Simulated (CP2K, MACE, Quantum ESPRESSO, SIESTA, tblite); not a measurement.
**How strongly do the parts of h-BN on Pd(111) (46 atoms) bind? Programs compared**

How much energy holds the two parts of h-BN on Pd(111) (46 atoms) together at one geometry, and how far do cheaper bases, tight binding and learned potentials lie from plane waves?

The results are calculated values.

## 1. Set-up

The cell holds 46 atoms (28 Pd, 9 B and 9 N), with edges of 7.54, 7.54 and 24.17 Å. Recipe: 1 layer(s) of h-BN at its own lattice constant on a slab of Pd(111) strained in the plane by up to 2.2 % to a common cell of 49 Å^2; gaps of 2.35 Å as starting values, 15 Å of vacuum, lowest layers held; not relaxed, displaced by a Gaussian of 0.01 Å. Lattice constants are starting values near those of PBE. Regions: Pd(111), 28 atoms; h-BN, 18 atoms.

## 2. The reference input

Quantum ESPRESSO 7.5: Kohn-Sham DFT, PBE+D3(BJ), SSSP efficiency 1.3.0 pseudopotentials, plane waves. Its input, pw.in, for the unchanged cell:

```
&control
  calculation = 'scf'
  pseudo_dir = './pseudo'
  outdir = './tmp'
  disk_io = 'none'
  tprnfor = .true.
/
&system
  ibrav = 0
  nat = 46
  ntyp = 3
  ecutwfc = 60
  ecutrho = 480
  nosym = .true.
  occupations = 'smearing'
  smearing = 'fd'
  degauss = 0.003675
  vdw_corr = 'dft-d3'
  dftd3_version = 4
  dftd3_threebody = .false.
/
&electrons
  conv_thr = 2.3e-07
  electron_maxstep = 100
  mixing_beta = 0.2
  mixing_mode = 'local-TF'
  diagonalization = 'david'
/
ATOMIC_SPECIES
Pd 106.420 Pd.upf
B 10.810 B.upf
N 14.007 N.upf
CELL_PARAMETERS angstrom
7.53600 0.00000 0.00000
-3.76800 6.52637 0.00000
0.00000 0.00000 24.17428
ATOMIC_POSITIONS crystal
Pd 0.04931 0.23716 0.31003
Pd 0.99924 0.00133 0.40339
Pd 0.09697 0.47502 0.49858
Pd 0.04841 0.24034 0.59169
[... 40 atom lines left out ...]
B 0.66546 0.66751 0.69008
N 0.88846 0.77858 0.68928
K_POINTS gamma
```

```console
$ OMP_NUM_THREADS=1 mpirun -np 4 pw.x -in pw.in > output.txt
```

Elapsed: 3.7 min, on 4 MPI ranks of Arm Neoverse V2, shared host; peak memory 2.2 GiB.

It converged with an r.m.s. force component of 0.40 eV/Å.

## 3. The levels

Every level solves the same cells as single points, and levels with atom-centred bases add cells with ghost atoms. CPU time is summed over a level's finished runs, on a host shared with the other runs, so it is rough; the force column is the median over cells of the r.m.s. difference of force components from the reference.

```
                        level                       basis or training data  k-points  runs finished  CPU time  peak memory (GiB)  force difference (meV/Å)
               QE, PBE+D3(BJ)      plane waves, SSSP efficiency, 60/480 Ry         Γ         7 of 7    89 min                2.3                 reference
 CP2K double zeta, PBE+D3(BJ)         DZVP-UZH, GTH-PBE potentials, 600 Ry         Γ         9 of 9         -                  -                        17
CP2K double zeta, BLYP+D3(BJ)  DZVP-MOLOPT-SR, GTH-BLYP potentials, 600 Ry         Γ         9 of 9         -                  -                        96
              tblite GFN1-xTB   tight binding with its own dispersion term         Γ         7 of 7         -                  -                       148
           MACE MP-0b3 medium           trained on PBE(+U) plane-wave data         -         7 of 7         -                  -                       198
            MACE MPA-0 medium           trained on PBE(+U) plane-wave data         -         7 of 7         -                  -                       175
```

The reference's own r.m.s. force component runs from 114 to 724 meV/Å over these cells.

## 4. Interaction energy

Whole cell less its two parts, each frozen at its place in the whole and solved in the same cell at the same level, so that each level's energy zero cancels. The face is 49.18 Å²; the nearest atoms of the two parts stand 2.35 Å apart. Counterpoise: each part solved again with the other's basis functions left in place, without its atoms.

| level | interaction (eV) | per area (meV/Å²) | with counterpoise (meV/Å²) | pairwise dispersion term (meV/Å²) | the rest (meV/Å²) | net force on the upper part, outwards (eV/Å) |
| --- | --- | --- | --- | --- | --- | --- |
| QE, PBE+D3(BJ) | -1.244 | -25.3 | - | -52.0 | 26.7 | 4.08 |
| CP2K double zeta, PBE+D3(BJ) | -1.004 | -20.4 | -17.8 | -51.9 | 31.5 | 4.48 |
| CP2K double zeta, BLYP+D3(BJ) | -1.608 | -32.7 | -27.5 | -107.3 | 74.6 | 7.40 |
| tblite GFN1-xTB | -0.225 | -4.6 | - | - | - | 5.04 |
| MACE MP-0b3 medium | -1.702 | -34.6 | - | - | - | 1.91 |
| MACE MPA-0 medium | 0.650 | 13.2 | - | - | - | 4.08 |

The rest is the uncorrected interaction less the dispersion term. Worked for the reference: -99743.7670 eV for the whole, less -96463.6870 and -3278.8363 eV for the parts, leaves -1.2437 eV; over 49.18 Å² that is -25.3 meV/Å², or -0.41 J/m².

## 5. Moving the upper part

The upper part is moved rigidly along the normal; energies are in meV/Å², less that of the unmoved cell at the same level, with no counterpoise.

```csv
level,-0.3 Å,+0.4 Å,+1.2 Å,+3 Å
"QE, PBE+D3(BJ)",46.86,-14.43,-5.11,17.16
"CP2K double zeta, PBE+D3(BJ)",50.84,-17.04,-10.06,12.34
"CP2K double zeta, BLYP+D3(BJ)",69.20,-28.12,-15.75,22.14
tblite GFN1-xTB,54.23,-19.11,-9.45,14.32
MACE MP-0b3 medium,27.48,-2.34,1.50,31.10
MACE MPA-0 medium,44.22,-13.35,-28.41,-19.44
```

## 6. What came out

With plane waves (PBE+D3(BJ)) the parts bind by 25.3 meV/Å² at this geometry: the dispersion term gives -52.0 and the rest 26.7 meV/Å². The reference's net force on the upper part is 4.1 eV/Å away from the lower one, so its minimum lies at another spacing. CP2K double zeta, PBE+D3(BJ) gives -20.4 meV/Å²; counterpoise takes 2.7 off the binding and leaves -17.8, farther from the reference.

CP2K double zeta, PBE+D3(BJ) shares the reference's dispersion term within 1 meV/Å², so agreement with it tests only the rest. Other functionals: CP2K double zeta, BLYP+D3(BJ) -32.7 (-27.5 with counterpoise) meV/Å². The learned potentials give -34.6 (MACE MP-0b3 medium) and 13.2 (MACE MPA-0 medium) meV/Å². They carry no dispersion term, so the fair yardstick is the reference without it, 26.7 meV/Å². MACE MP-0b3 medium and MACE MPA-0 medium lie over 10 meV/Å² from it. tblite GFN1-xTB gives -4.6 meV/Å², 0.18 times the reference. Among the positions run, the reference is lowest at +0.4 Å; MACE MPA-0 medium at +1.2 Å.

**Limits.** The parts are frozen, so their deformation isn't counted. Without counterpoise, atom-centred bases tend to overbind, since each part borrows the other's functions; counterpoise can overcorrect a small basis. The parts also feel their periodic images across the vacuum, and no dipole correction is made. No level relaxed the geometry, so these aren't equilibrium binding energies. The reference samples only Γ, in a cell whose shortest periodic width is 7 Å. The reference isn't exact: its cutoffs and mesh weren't converged further here. The learned potentials mimic data converged in k, so the sampling error of the reference's coarse mesh counts against them here, while programs on the same mesh share it. CP2K warns in some runs that its smearing reaches the highest orbitals computed, so too few empty orbitals were added. Spin–orbit coupling is left out. Where levels are smeared, the DFT runs use Fermi–Dirac occupations at 580 K (0.05 eV), and energies are free energies.

[Logs are printed without paths, hosts, clocks, repeated set-up lines and the standing remarks that a program may print on its own settings, such as how far it seeks lower states.]

[Hosts, paths, dates, database ids (printed as entryN), source tags and the programs' standing remarks are cut or masked in the printed files.]
